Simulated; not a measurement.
**Simulated STM of W(110)-(rectangular two-atom cell)-S, longbridge site**

Wanted: filled- and empty-state images of W(110)-(rectangular two-atom cell)-S, longbridge site.

Main program and level: unnamed code; plane-wave DFT, PBE, built-in PAW, in the first sound run; inputs show where later runs differ.

## 1. Set-up

The cell holds 9 atoms: 8 W and 1 S. Cell: a = 4.469 Å, b = 3.160 Å, c = 25.921 Å, α = 90.0°, β = 90.0°, γ = 90.0°. Vacuum lies along c.

## 2. Relaxation

The structure is relaxed first, because levels and dipoles at a surface follow the positions of the outer atoms.

The input, input.yaml:

```yaml
crystal:
  lattice:
    - [4.4689148571, 0.0, 0.0]
    - [0.0, 3.16, 0.0]
    - [0.0, 0.0, 25.9209511456]
  atoms:
    - { symbol: W, position: [0.0, 0.0, 0.3279200656] }
    - { symbol: W, position: [0.5, 0.5, 0.3279200656] }
    - { symbol: W, position: [0.0, 0.5, 0.4141228217] }
    - { symbol: W, position: [0.5, 0.0, 0.4141228217] }
    - { symbol: W, position: [0.0, 0.0, 0.5003255777] }
    - { symbol: W, position: [0.5, 0.5, 0.5003255777] }
    - { symbol: W, position: [0.0, 0.5, 0.5865283338] }
    - { symbol: W, position: [0.5, 0.0, 0.5865283338] }
    - { symbol: S, position: [0.0, 0.0, 0.6720799344] }
kpoints:
  mp_grid: { grid: [6, 9, 1] }
hamiltonian:
  xc: pbe
scf:
  occupations: { method: fermi_dirac, width: 0.1 }
  convergence: { dr2_threshold: 1.0e-08 }
efield:
  axis: 3
  dipole_correction: true
  ramp_position: 0.97
  ramp_width: 0.06
relax:
  f_tol: 0.015
  max_steps: 90
  constraints: [{ sites: [0, 1, 2, 3] }]
output:
  write_potential: true
  write_density: true
  volumetric_format: npy
```

Run with:

```console
dft run input.yaml --threads 2 --pin off --max-ram 3072MiB --backend cpu --events-out ev --progress --plain --runs-dir out
```

Numbers of over 12 decimals in the logs are rounded to 6 here.

Output:

```text
Engine: dft, x86_64-unknown-linux-gnu
Pseudopotentials: kind: paw
Pseudopotential: W, paw, valence charge 14, recommended cutoff 420 eV (normal), W.paw
Pseudopotential: S, paw, valence charge 6, recommended cutoff 420 eV (normal), S.paw
Functional definition: PBE
  parameter kappa = 0.804
  parameter beta = 0.066725
  exchange = pbe_x(kappa = kappa, mu = beta*pi^2/3)
  correlation = pbe_c(beta = beta)
Crystal: 9 atoms, lattice volume = 366.050 Å³
Basis set: ecut = 420 eV, 7163 PW (Γ), exchange–correlation on 60×48×360 points (8 copies of the dense FFT grid, shifted against one another)
Bands: 71, of which v1, the nominal top of the filled ones, is band 59 counted from 1 (58 counted from 0)
Symmetry: 4 space group operations
Space group: Pmm2 (ITA 25), of the structure as read, at distance tolerance 7.2e-5 Å
k-points: 20 of 54
Non-local potential: W, projectors of the file, l = 0: 3, l = 1: 2, l = 2: 2, l = 3: 1
Non-local potential: S, projectors of the file, l = 0: 2, l = 1: 2, l = 2: 2
PAW form: soft (Blöchl's): semilocal exchange-correlation on the pseudo side does not see the compensation charge
PAW one-centre angular grid: W, 590 points (default); XC on 64 Gauss nodes
PAW one-centre angular grid: S, 110 points (default); XC on 64 Gauss nodes
Initial density: superposition of atomic densities (neutral atoms: chi_scale 0, normalization atom), corrected by the library's trained network
Initial wavefunctions: pseudopotential atomic-orbital guess
Functional: x = pbe(κ = 0.804, μ = 0.219515), c = pbe(β = 0.066725)
SCF iter   1: F=—  HF=-83976.721403 eV  |F-HF|=—  |Δ(HF+E_count)|=         —  Δρ=7.84e-3  dr2=2.31e0  ethr=1.77e-3  p=-0.030 e·Å  D=-1.48e-2 V/Å  ΔV_dip=0.38 eV  dr2_dipole=8.89e-3  V_vac-E_F(+/−)=5.39/5.00 eV  ⟨swp⟩=8.8  Hψ=6845  notcnv=0
efield: sawtooth ramp at fractional position 0.9700 (set: `efield.ramp_position`, or a place that a band, a saddle search or an elastic batch's reference lends), width 0.0600; the density the first Hamiltonian is built on has a dipole p = -0.030 e·Å; the dipole correction subtracts the counter field D = -1.48e-2 V/Å, which shifts the + side's vacuum level by +0.38 eV against the − side's; the planar-averaged density in the ramp window peaks in size at 2.3e-5 e/Å³
preconditioner: auto → LDOS  [metal: Δε(μ)=0.063 eV  Ē_g=5.020 eV  σ=0.100 eV  W_gap=0.15  n_scr=66 (ndim 8)  ℏωp=14.3 eV  f_vac=0.534  D(μ)=5.99/eV (n_scr^D=32)  β→1.0]
SCF iter   2: F=—  HF=-83976.633352 eV  |F-HF|=—  |Δ(HF+E_count)|=   8.81e-2  Δρ=3.82e-3  dr2=2.79e-1  ethr=1.77e-3  p=-0.022 e·Å  D=-1.07e-2 V/Å  ΔV_dip=0.28 eV  dr2_dipole=1.78e-2  V_vac-E_F(+/−)=5.18/4.90 eV  ⟨swp⟩=2.6  Hψ=1824  notcnv=0
SCF iter   3: F=—  HF=-83976.615281 eV  |F-HF|=—  |Δ(HF+E_count)|=   1.81e-2  Δρ=9.54e-4  dr2=9.77e-3  ethr=2.37e-4  p=-0.027 e·Å  D=-1.32e-2 V/Å  ΔV_dip=0.34 eV  dr2_dipole=1.32e-4  V_vac-E_F(+/−)=5.23/4.89 eV  ⟨swp⟩=2.3  Hψ=2084  notcnv=0
SCF iter   4: F=—  HF=-83976.614293 eV  |F-HF|=—  |Δ(HF+E_count)|=   9.88e-4  Δρ=2.19e-4  dr2=4.81e-4  ethr=8.28e-6  p=-0.026 e·Å  D=-1.27e-2 V/Å  ΔV_dip=0.33 eV  dr2_dipole=7.19e-5  V_vac-E_F(+/−)=5.22/4.89 eV  ⟨swp⟩=2.8  Hψ=2204  notcnv=0
SCF iter   5: F=—  HF=-83976.614287 eV  |F-HF|=—  |Δ(HF+E_count)|=   5.75e-6  Δρ=7.02e-5  dr2=4.04e-5  ethr=4.08e-7  p=-0.026 e·Å  D=-1.27e-2 V/Å  ΔV_dip=0.33 eV  dr2_dipole=7.79e-6  V_vac-E_F(+/−)=5.22/4.89 eV  ⟨swp⟩=2.9  Hψ=2263  notcnv=0
SCF iter   6: F=—  HF=-83976.614327 eV  |F-HF|=—  |Δ(HF+E_count)|=   3.98e-5  Δρ=2.25e-5  dr2=3.45e-6  ethr=3.43e-8  p=-0.026 e·Å  D=-1.27e-2 V/Å  ΔV_dip=0.33 eV  dr2_dipole=8.12e-7  V_vac-E_F(+/−)=5.22/4.89 eV  ⟨swp⟩=2.2  Hψ=1974  notcnv=0
SCF iter   7: F=—  HF=-83976.614294 eV  |F-HF|=—  |Δ(HF+E_count)|=   3.28e-5  Δρ=7.30e-6  dr2=2.89e-7  ethr=2.92e-9  p=-0.026 e·Å  D=-1.27e-2 V/Å  ΔV_dip=0.33 eV  dr2_dipole=6.09e-9  V_vac-E_F(+/−)=5.22/4.89 eV  ⟨swp⟩=2.9  Hψ=2338  notcnv=0
SCF iter   8: F=—  HF=-83976.614294 eV  |F-HF|=—  |Δ(HF+E_count)|=   3.36e-7  Δρ=2.51e-6  dr2=3.05e-8  ethr=2.45e-10  p=-0.026 e·Å  D=-1.27e-2 V/Å  ΔV_dip=0.33 eV  dr2_dipole=2.56e-9  V_vac-E_F(+/−)=5.22/4.89 eV  ⟨swp⟩=3.4  Hψ=2842  notcnv=0
SCF iter   9: F=-83976.614294 eV  HF=-83976.614294 eV  |F-HF|=9.12e-9  |Δ(HF+E_count)|=   7.11e-8  Δρ=7.52e-7  dr2=3.35e-9  ethr=8.47e-12  p=-0.026 e·Å  D=-1.27e-2 V/Å  ΔV_dip=0.33 eV  dr2_dipole=3.58e-11  V_vac-E_F(+/−)=5.22/4.89 eV  ⟨swp⟩=11.9  Hψ=11211  notcnv=0
SCF 1 converged in 9 iterations: F = -83976.614294 eV  dr2 = 3.35e-9
  greatest PAW one-centre occupation: 1.000 electrons in one spin orbital (limit 2), on the W atom at site 1 (counted from 0), in its partial waves of l = 0
relax step   1: F+E_penalty+E_count = -83976.61429420 eV  Δ(F+E_penalty+E_count) = +0.000e0 eV  max|allowed force component| = 3.764e0 eV/Å  Δτ_max = 0.0000 Å  (9 SCF iters, accepted)
Initial density: handed on by an earlier stage of this run
Initial wavefunctions: those handed on with the density
iter 1 solved again at ethr=2.69e-4 eV; its pass at ethr=3.10e-3 eV (dr2=3.17e-1 eV) is discarded
SCF iter   1: F=—  HF=-83977.537344 eV  |F-HF|=—  |Δ(HF+E_count)|=         —  Δρ=6.49e-3  dr2=3.18e-1  ethr=2.69e-4  p=-0.026 e·Å  D=-1.27e-2 V/Å  ΔV_dip=0.33 eV  dr2_dipole=4.47e-2  V_vac-E_F(+/−)=5.20/4.87 eV  ⟨swp⟩=2.1  Hψ=5313  notcnv=0
efield: sawtooth ramp at fractional position 0.9700 (set: `efield.ramp_position`, or a place that a band, a saddle search or an elastic batch's reference lends), width 0.0600; the density the first Hamiltonian is built on has a dipole p = -0.026 e·Å; the dipole correction subtracts the counter field D = -1.27e-2 V/Å, which shifts the + side's vacuum level by +0.33 eV against the − side's; the planar-averaged density in the ramp window peaks in size at 9.9e-7 e/Å³
preconditioner: auto → LDOS  [metal: Δε(μ)=0.048 eV  Ē_g=5.117 eV  σ=0.100 eV  W_gap=0.12  n_scr=66 (ndim 8)  ℏωp=14.3 eV  f_vac=0.540  D(μ)=5.48/eV (n_scr^D=26)  β→1.0]
SCF iter   2: F=—  HF=-83977.523703 eV  |F-HF|=—  |Δ(HF+E_count)|=   1.36e-2  Δρ=3.98e-3  dr2=1.79e-1  ethr=2.69e-4  p=0.030 e·Å  D=1.48e-2 V/Å  ΔV_dip=-0.38 eV  dr2_dipole=1.17e-2  V_vac-E_F(+/−)=4.51/4.90 eV  ⟨swp⟩=3.5  Hψ=2799  notcnv=0
SCF iter   3: F=—  HF=-83977.488085 eV  |F-HF|=—  |Δ(HF+E_count)|=   3.56e-2  Δρ=9.73e-4  dr2=8.30e-3  ethr=1.51e-4  p=0.001 e·Å  D=4.74e-4 V/Å  ΔV_dip=-0.01 eV  dr2_dipole=1.96e-4  V_vac-E_F(+/−)=4.88/4.90 eV  ⟨swp⟩=2.6  Hψ=2418  notcnv=0
[...]
SCF iter   5: F=—  HF=-83977.730941 eV  |F-HF|=—  |Δ(HF+E_count)|=   4.87e-5  Δρ=5.01e-5  dr2=3.16e-5  ethr=2.45e-7  p=0.015 e·Å  D=7.27e-3 V/Å  ΔV_dip=-0.19 eV  dr2_dipole=2.48e-8  V_vac-E_F(+/−)=4.72/4.91 eV  ⟨swp⟩=2.6  Hψ=2414  notcnv=0
SCF iter   6: F=—  HF=-83977.730897 eV  |F-HF|=—  |Δ(HF+E_count)|=   4.36e-5  Δρ=1.58e-5  dr2=1.86e-6  ethr=2.68e-8  p=0.015 e·Å  D=7.31e-3 V/Å  ΔV_dip=-0.19 eV  dr2_dipole=1.70e-7  V_vac-E_F(+/−)=4.72/4.91 eV  ⟨swp⟩=2.5  Hψ=2365  notcnv=0
SCF iter   7: F=—  HF=-83977.730868 eV  |F-HF|=—  |Δ(HF+E_count)|=   2.98e-5  Δρ=4.07e-6  dr2=1.03e-7  ethr=1.58e-9  p=0.015 e·Å  D=7.36e-3 V/Å  ΔV_dip=-0.19 eV  dr2_dipole=2.19e-9  V_vac-E_F(+/−)=4.72/4.91 eV  ⟨swp⟩=3.0  Hψ=2568  notcnv=0
SCF iter   8: F=—  HF=-83977.730868 eV  |F-HF|=—  |Δ(HF+E_count)|=   1.09e-7  Δρ=1.31e-6  dr2=1.87e-8  ethr=8.47e-12  p=0.015 e·Å  D=7.37e-3 V/Å  ΔV_dip=-0.19 eV  dr2_dipole=7.50e-10  V_vac-E_F(+/−)=4.72/4.91 eV  ⟨swp⟩=12.4  Hψ=12112  notcnv=0
SCF iter   9: F=-83977.730868 eV  HF=-83977.730868 eV  |F-HF|=4.51e-9  |Δ(HF+E_count)|=   8.59e-9  Δρ=4.03e-7  dr2=8.03e-10  ethr=8.47e-12  p=0.015 e·Å  D=7.37e-3 V/Å  ΔV_dip=-0.19 eV  dr2_dipole=3.62e-11  V_vac-E_F(+/−)=4.72/4.91 eV  ⟨swp⟩=10.7  Hψ=10241  notcnv=0
SCF 3 converged in 9 iterations: F = -83977.730868 eV  dr2 = 8.03e-10
relax step   3: F+E_penalty+E_count = -83977.73086772 eV  Δ(F+E_penalty+E_count) = -2.449e-1 eV  max|allowed force component| = 4.505e-1 eV/Å  Δτ_max = 0.1947 Å  (9 SCF iters, accepted)
[...]
relax step   4: F+E_penalty+E_count = -83977.74491229 eV  Δ(F+E_penalty+E_count) = -1.404e-2 eV  max|allowed force component| = 1.369e-1 eV/Å  Δτ_max = 0.0700 Å  (8 SCF iters, accepted)
[...]
relax step   5: F+E_penalty+E_count = -83977.74587682 eV  Δ(F+E_penalty+E_count) = -9.645e-4 eV  max|allowed force component| = 2.406e-2 eV/Å  Δτ_max = 0.0094 Å  (6 SCF iters, accepted)
SCF iter   1: F=—  HF=-83977.745914 eV  |F-HF|=—  |Δ(HF+E_count)|=         —  Δρ=8.67e-5  dr2=6.25e-5  ethr=1.81e-7  p=0.015 e·Å  D=7.44e-3 V/Å  ΔV_dip=-0.19 eV  dr2_dipole=8.94e-6  V_vac-E_F(+/−)=4.72/4.91 eV  ⟨swp⟩=2.6  Hψ=2449  notcnv=0
efield: sawtooth ramp at fractional position 0.9700 (set: `efield.ramp_position`, or a place that a band, a saddle search or an elastic batch's reference lends), width 0.0600; the density the first Hamiltonian is built on has a dipole p = 0.015 e·Å; the dipole correction subtracts the counter field D = 7.44e-3 V/Å, which shifts the + side's vacuum level by -0.19 eV against the − side's; the planar-averaged density in the ramp window peaks in size at 7.8e-7 e/Å³
preconditioner: auto → LDOS  [metal: Δε(μ)=0.010 eV  Ē_g=5.252 eV  σ=0.100 eV  W_gap=0.03  n_scr=66 (ndim 8)  ℏωp=14.3 eV  f_vac=0.547  D(μ)=5.56/eV (n_scr^D=26)  β→1.0]
SCF iter   2: F=—  HF=-83977.745934 eV  |F-HF|=—  |Δ(HF+E_count)|=   1.99e-5  Δρ=3.98e-5  dr2=1.86e-5  ethr=5.30e-8  p=0.015 e·Å  D=7.41e-3 V/Å  ΔV_dip=-0.19 eV  dr2_dipole=6.04e-8  V_vac-E_F(+/−)=4.72/4.91 eV  ⟨swp⟩=2.8  Hψ=2394  notcnv=0
SCF iter   3: F=—  HF=-83977.745935 eV  |F-HF|=—  |Δ(HF+E_count)|=   8.46e-7  Δρ=1.41e-5  dr2=2.12e-6  ethr=1.58e-8  p=0.015 e·Å  D=7.42e-3 V/Å  ΔV_dip=-0.19 eV  dr2_dipole=6.50e-9  V_vac-E_F(+/−)=4.72/4.91 eV  ⟨swp⟩=2.8  Hψ=2559  notcnv=0
SCF iter   4: F=—  HF=-83977.745905 eV  |F-HF|=—  |Δ(HF+E_count)|=   3.05e-5  Δρ=2.96e-6  dr2=5.47e-8  ethr=1.80e-9  p=0.015 e·Å  D=7.41e-3 V/Å  ΔV_dip=-0.19 eV  dr2_dipole=1.65e-10  V_vac-E_F(+/−)=4.72/4.91 eV  ⟨swp⟩=2.9  Hψ=2513  notcnv=0
SCF iter   5: F=-83977.745905 eV  HF=-83977.745905 eV  |F-HF|=1.78e-8  |Δ(HF+E_count)|=   2.82e-8  Δρ=8.56e-7  dr2=2.85e-9  ethr=8.47e-12  p=0.015 e·Å  D=7.41e-3 V/Å  ΔV_dip=-0.19 eV  dr2_dipole=8.48e-12  V_vac-E_F(+/−)=4.72/4.91 eV  ⟨swp⟩=11.9  Hψ=11558  notcnv=0
SCF 6 converged in 5 iterations: F = -83977.745905 eV  dr2 = 2.85e-9
relax step   6: F+E_penalty+E_count = -83977.74590456 eV  Δ(F+E_penalty+E_count) = -2.773e-5 eV  max|allowed force component| = 3.615e-3 eV/Å  Δτ_max = 0.0012 Å  (5 SCF iters, accepted)
NSCF: frozen V_eff on 20 k-points
the band table was solved once a step of the walk had ended and its energy, with any forces and stress, was formed, with the checks that follow a solve (6860 applications of the Hamiltonian). They found nothing against the state; the energy, forces and stress were not computed again (output.eigenvalues in the input reference)
WARN: The output density's exchange-correlation potential varies sharply where the density is thin. Do not read a vacuum level from v_tot or v_xc, or from such a field of the output density. On a cell that repeats whose density bears no net charge and no dipole along the vacuum's axis use v_es (v_loc + v_h of the components); under efield.dipole_correction with no amplitude use v_es + v_field, which holds any externa [...]
SCF converged after 5 iterations
Free energy (F): -83977.745905 eV
Harris-Foulkes:  -83977.745905 eV  (|F-HF|=1.78e-8)
Internal energy: -83977.565240 eV  (E = F + TS)
E sigma→0 (E₀):  -83977.655573 eV
Entropy (-TS):   -0.180664 eV (-20.074 meV/atom)
Fermi energy:    5.395247 eV
Dipole field:    D = 0.007406 V/Å  (p = 0.014983 e·Å, saw-weighted, corrected)
Work function:   Φ+ = 4.7189 eV   Φ− = 4.9109 eV
Levels:          The Fermi level and band energies are counted from a zero that moves with the ramp; work functions are not
--- Per-component energies (eV) ---
  E_band       = -2587.768807
  E_kinetic    = 3697.396472
  E_local      = -160819.497304  (includes V_loc(G=0)·N_el)
  E_nonlocal   = 35.595847
  E_hartree    = 78746.329427
  E_xc         = -2226.718520
  E_vxc        = -1989.922506  (∫ρ·V_xc dr)
  E_paw        = -69100.242614  (= ΣΔE_a)
  E_vpaw       = -1004.725512  (= ΣTr[D̂ρ^β])
  E_aug_tail   = -0.000471  (compensation charges beyond the density's cutoff)
  E_efield     = 0.000055  (sawtooth field / dipole correction)
  E_vefield    = 0.726558  (∫n·V_field dr)
  E_ewald      = 65689.571867
  E_smearing   = -0.180664  (= −TS)
  E_closure    = -0.000000  (closes the sum)
  Σ components = -83977.745905   (vs F -83977.745905, Δ=0.00e0)
--- Forces (eV/Å), atoms counted from 1 ---
  atom   1  W      0.00000000     0.00000000     0.11746331
  atom   2  W      0.00000000     0.00000000     0.65639685
  atom   3  W      0.00000000     0.00000000    -0.10502943
  atom   4  W      0.00000000     0.00000000    -0.66771320
  atom   5  W      0.00000000     0.00000000     0.00095672
  atom   6  W      0.00000000     0.00000000    -0.00361475
  atom   7  W      0.00000000     0.00000000     0.00358973
  atom   8  W      0.00000000     0.00000000     0.00133908
  atom   9  S      0.00000000     0.00000000    -0.00337089
  max |Σ_I F_I| component: 1.74e-5 eV/Å
--- Band table (eV; the first three rows and the last of 20) ---
  k-point 0: bands = [... 55 lower, 4.4945, 4.8705, 5.3320, 5.5340, 6.2197, 6.3303, 6.5547, 6.6613, ... 8 higher]
  k-point 1: bands = [... 55 lower, 4.2092, 4.8905, 5.2629, 5.6307, 6.1392, 6.3650, 6.5762, 6.8931, ... 8 higher]
  k-point 2: bands = [... 55 lower, 4.2608, 4.3771, 4.9484, 5.6542, 5.8074, 6.2172, 6.5589, 6.6830, ... 8 higher]
  k-point 19: bands = [... 55 lower, 4.3030, 5.4312, 5.9449, 5.9727, 6.7831, 7.0474, 7.0843, 7.2891, ... 8 higher]
--- Relaxed structure (6 steps of the walk, 6 accepted, 0 SCFs on fresh bases) ---
  F+E_penalty+E_count = -83977.74590456 eV   max|allowed force component| = 3.615e-3 eV/Å
  atoms:
    - { symbol: W, position: [0.0, 0.0, 0.3279200656] }
    - { symbol: W, position: [0.500000, 0.500000, 0.3279200656] }
    - { symbol: W, position: [0.0, 0.500000, 0.414123] }
    - { symbol: W, position: [0.500000, 0.0, 0.414123] }
    - { symbol: W, position: [0.0, 0.0, 0.499551] }
    - { symbol: W, position: [0.500000, 0.500000, 0.503428] }
    - { symbol: W, position: [0.0, 0.500000, 0.586174] }
    - { symbol: W, position: [0.500000, 0.0, 0.589981] }
    - { symbol: S, position: [0.0, 0.0, 0.655168] }
```

The job ended after 1.9 min (2 threads of Intel Xeon Platinum 8488C (Sapphire Rapids), shared host; peak memory 0.82 GiB).

Step by step:

```csv
step,energy less that of the first step (eV),largest force component (eV/Å)
1,0.0000,3.7638
2,-0.8717,2.1743
3,-1.1166,0.4505
4,-1.1306,0.1369
5,-1.1316,0.0241
6,-1.1316,0.0036
```

Forces are held to the 4 operations that the run works with; a distortion that breaks them can't arise in this run.

The atoms that moved most (Å):

```csv
atom,dx,dy,dz,length
S9,0.000,0.000,-0.438,0.438
W8,0.000,0.000,0.090,0.090
W6,0.000,0.000,0.080,0.080
W5,0.000,0.000,-0.020,0.020
W7,0.000,0.000,-0.009,0.009
```

Numbers from this step:

* energy at zero smearing: -83977.6556 eV
* work function, upper face: 4.719 eV
* work function, lower face: 4.911 eV
* dipole along the normal: 0.01498 e·Å
* step between the vacuum levels: -0.1920 eV

The relaxation took 6 steps and lowered the energy by 1.1 eV; the largest force on the free atoms ends at 0.0036 eV/Å.

The work function of the upper face is 4.72 eV.

[end of part 1 of 3]

[Logs are printed without paths, hosts, clocks, repeated set-up lines and the standing remarks that a program may print on its own settings, such as how far it seeks lower states.]

[Hosts, paths, dates, database ids (printed as entryN), source tags and the programs' standing remarks are cut or masked in the printed files.]
